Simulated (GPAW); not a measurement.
**H-GaAs-H chair monolayer: simulated STM images**

The cell holds 4 atoms: 2 H, 1 As and 1 Ga. Cell: a = 4.099 Å, b = 4.099 Å, c = 21.906 Å, α = 90.0°, β = 90.0°, γ = 120.0°. Vacuum lies along c.

- method: GPAW, PAW setups; slab in vacuum (and 1 further level or step)
- program: GPAW 26.7.0
- settings of one run: mode pw, cutoff 500 eV, PBE, k mesh (9, 9), fermi-dirac smearing, smearing width 0.05 eV, nbands 200, dipole on, probe 6.8 Å, height 4 Å, vac 9 Å, STM (-0.5, 0.5) V
- cost: 3 runs, 5.7 min in all on 1 thread of Arm Neoverse V2, shared host (the runs of this entry)
- notes: The levels nearest the Fermi level on the mesh lie 1.65 eV apart, so the slab is gapped there: the smearing puts the Fermi level inside the gap, and from either face the ionisation energy is the work function plus 0.84 eV. Both are Kohn-Sham levels on the mesh, and semilocal gaps are too small, so the affinity tends to come out too large and the ionisation energy too small. The relaxation of atoms and cell ran in a fully periodic cell without the dipole layer, so the atoms of this polar layer felt a small spurious field. The layer’s cell and atoms come from the relaxation; spin-orbit coupling and temperature are left out.
- work function, upper and lower face (Fermi level placed in the gap by the smearing): 5.200 and 3.912 eV
- ionisation energy from the upper face (highest filled level on the mesh): 6.04 eV
- electron affinity from the upper face (lowest empty Kohn-Sham level on the mesh): 4.39 eV
- dipole along the normal: -0.104 e Å

With plane waves and PBE the ionisation energy from the upper face is 6.04 eV and the Kohn-Sham electron affinity 4.39 eV. The two faces differ by 1.3 eV, the step that the slab's dipole makes (e p/(ε0 A) gives 1.3 eV), so the dipole layer is needed.

[Hosts, paths, dates, database ids (printed as entryN), source tags and the programs' standing remarks are cut or masked in the printed files.]
